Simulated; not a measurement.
# BeCd (built on the sites of a database entry of BaZn): phonon inputs changed

Aim: a phonon run on BeCd (built on the sites of a database entry of BaZn) at the usual settings, then tests of other inputs against it.

Main program and level: unnamed code; DFT PBEsol, scalar-relativistic, plane waves, PseudoDojo norm-conserving pseudopotentials.

Report form: the programs' logs are mostly left out.

The structure was built from a prototype and need not be the compound's stable phase.

**1. Set-up**

It takes space group Pm-3m (No. 221, cubic). Conventional cell: a = 3.061 Å, b = 3.061 Å, c = 3.061 Å, α = 90.00°, β = 90.00°, γ = 90.00°. Nearest to Be lie 8 Cd at 2.65 Å. Cd has 8 Be at 2.65 Å nearest. Farther neighbours are not listed.

**2. Linear response at the zone centre**

The cell comes from relaxations at this level that are not shown. The zone centre comes first: it holds the modes that light can see, as far as symmetry allows. No field response is asked, since the mesh shows no gap.

input.yaml

```yaml
crystal:
  lattice:
    - [3.060635456, 0.0, 0.0]
    - [0.0, 3.060635456, 0.0]
    - [0.0, 0.0, 3.060635456]
  atoms:
    - { symbol: Be, position: [0.0, 0.0, 0.0] }
    - { symbol: Cd, position: [0.5, 0.5, 0.5] }
kpoints:
  mp_grid: { grid: [16, 16, 16] }
hamiltonian:
  xc: pbesol
  pseudopotentials: { kind: nc, accuracy: standard }
scf:
  occupations: { method: methfessel_paxton, width: 0.2 }
output:
  eigenvalues: true
phonons:
  method: dfpt
```

Run with:

```sh
dft run input.yaml --threads 4 --pin off --max-ram 7168MiB --backend cpu --events-out ev --progress --plain --runs-dir out
```

Elapsed: 1.9 min, on 4 threads of Arm Neoverse N1, shared host; peak memory 2.1 GiB.

This step gave:

```yaml
volume_per_atom: 14.34 Å³
gap_on_the_k_mesh: 0 eV
sum_rule_residual_before_enforcement: 2.08e-4 eV/Å²
point_group: m-3m
highest_optical_mode_at_the_zone_centre_no_lo_to_term: 287.8 cm⁻¹
lowest_optical_zone_centre_mode: 287.8 cm⁻¹
```

Patterns of degenerate modes are one choice out of their space. The modes at Γ (shares of kinetic energy by element, %):

```tsv
mode	frequency (cm⁻¹)	symmetry	Be %	Cd %
1	0.0	acoustic	7	93
2	0.0	acoustic	7	93
3	0.0	acoustic	7	93
4	287.8	T1u	93	7
5	287.8	T1u	93	7
6	287.8	T1u	93	7
```

Displacements in mode 4 (287.8 cm⁻¹), the largest set to 1:
```
Be1  0.00  0.00  1.00
Cd2  0.00  0.00 -0.08
```

Before it was imposed, the acoustic sum rule was missed by 2.1e-4 eV/Å². Small misses are needed for a sound result but don't prove that mesh and cutoff are converged. The lowest optical mode is real, 288 cm⁻¹.

**3. The dispersion**

Stability and thermal properties need the whole zone. Linear response on a 2×2×2 q mesh gives force constants as far as a supercell of that size would.

input.yaml: that of step 2 with these lines changed.

```diff
@@ -19 +19,8 @@
   method: dfpt
+  qmesh: [2, 2, 2]
+  temperatures: { t_max: 1000, t_step: 50 }
+  qpath:
+    path:
+      - [[0.0, 0.0, 0.0], [0.0, 0.5, 0.0], [0.5, 0.5, 0.0], [0.0, 0.0, 0.0], [0.5, 0.5, 0.5], [0.0, 0.5, 0.0]]
+      - [[0.5, 0.5, 0.5], [0.5, 0.5, 0.0]]
+    npoints: 10
```

Run time: 7 min. Hardware: 4 threads; peak memory 3.4 GiB; 28 min of CPU time.

Numbers from this step:

* sum-rule residual before enforcement: 1.78e-4 eV/Å²
* lowest frequency on the path: -136.8 cm⁻¹
* highest frequency on the path or at a solved wavevector: 350.6 cm⁻¹
* lowest mode on the q mesh (acoustic modes at Γ apart): -136.8 cm⁻¹

Frequencies (cm⁻¹) solved at each irreducible wavevector; negative means imaginary. Frequencies by wavevector, by row:

```tsv
q in reciprocal lattice units	star	mode 1	mode 2	mode 3	mode 4	mode 5	mode 6
0 0 0	1	0	0	0	287.8	287.8	287.8
0 0 -0.5	3	69.9	69.9	143.3	265.6	265.6	289
0 -0.5 -0.5	3	-136.8	-136.8	81.9	264.2	264.2	350.6
-0.5 -0.5 -0.5	1	100.1	100.1	100.1	116.6	116.6	116.6
```

Symmetry leaves 4 wavevectors to solve. The lowest mode among them, the acoustic zeros apart, lies at q = (0, -0.5, -0.5) and is imaginary, 136.8i cm⁻¹, so the energy falls along it.

**4. Test: looser force threshold**

The change under test: looser force threshold. Small displacements give small forces, which a loose threshold can swamp. Against the base run the input also has finite displacements, to which this key belongs, in place of linear response, in the unit cell and a cap on SCF iterations.

input.yaml, the sections that differ from step 3:

```yaml
scf:
  occupations: { method: methfessel_paxton, width: 0.2 }
  max_iter: 70
phonons:
  method: fd
  supercell: [1, 1, 1]
  dr2_threshold: 0.0001
  amplitude: 0.002
# crystal, kpoints, hamiltonian, output: as in step 3
```

It took 76 s on 4 threads; peak memory 1.5 GiB.

The run finished. A setting was moved off its sound value on purpose, so it serves as a test and not as the result.

The fault put into the input: a force threshold too loose for the displacement.

**5. Test: spin polarisation on**

The change under test: spin polarisation on. A non-magnetic cell should fall back to the same result. Against the base run the input also has no q mesh and Gaussian smearing of 0.05 eV.

input.yaml, the sections that differ from step 4:

```yaml
crystal:
  lattice:
    - [3.060635456, 0.0, 0.0]
    - [0.0, 3.060635456, 0.0]
    - [0.0, 0.0, 3.060635456]
  atoms:
    - { symbol: Be, position: [0.0, 0.0, 0.0], spin: 1.0 }
    - { symbol: Cd, position: [0.5, 0.5, 0.5] }
scf:
  occupations: { method: gaussian, width: 0.05 }
output:
  eigenvalues: true
  populations: true
magnetization:
  spin_polarized: true
phonons:
  method: dfpt
# kpoints, hamiltonian: as in step 4
```

Wall time 4 min (4 threads); peak memory 3.2 GiB.

Numbers from this step:

* sum-rule residual before enforcement: 0.001054 eV/Å²
* highest optical mode at the zone centre (no LO-TO term): 288.0 cm⁻¹
* lowest optical zone-centre mode: 288.0 cm⁻¹

Patterns of degenerate modes are one choice out of their space. The modes at Γ (shares of kinetic energy by element, %):

```tsv
mode	frequency (cm⁻¹)	symmetry	Be %	Cd %
1	0.0	acoustic	7	93
2	0.0	acoustic	7	93
3	0.0	acoustic	7	93
4	288.0	T1u	93	7
5	288.0	T1u	93	7
6	288.0	T1u	93	7
```

With spin polarisation on the modes at Γ move by up to 0.2 cm⁻¹.

**6. Summary of results**

```
highest optical mode at the zone centre (no LO-TO term), base                 : 288 cm⁻¹
lowest optical zone-centre mode, base                                         : 288 cm⁻¹
highest optical mode at the zone centre (no LO-TO term), spin polarisation on : 288 cm⁻¹
lowest optical zone-centre mode, spin polarisation on                         : 288 cm⁻¹
```

Of the tests that ran, the largest move (1.3 cm⁻¹) comes with looser force threshold. With finite displacements and looser force threshold in place of linear response, the modes at Γ move by up to 1.3 cm⁻¹, and the result is not to be trusted. With spin polarisation on the modes at Γ move by up to 0.2 cm⁻¹. The base run itself has imaginary modes: it ran to its end, but the structure is not a minimum. The q mesh stands for a supercell only 6.1 Å across, so branches between the solved wavevectors are rough. With no gap, or one that is small against the smearing, the frequencies hang on the k mesh and the smearing, most of all near Kohn anomalies. The starting cell was built on a prototype and not taken from a measurement, so the phase need not exist. These are harmonic frequencies at zero temperature: anharmonic shifts, linewidths and thermal expansion are left out.

[Logs are printed without paths, hosts, clocks, repeated set-up lines and the standing remarks that a program may print on its own settings, such as how far it seeks lower states.]

[Hosts, paths, dates, database ids (printed as entryN), source tags and the programs' standing remarks are cut or masked in the printed files.]
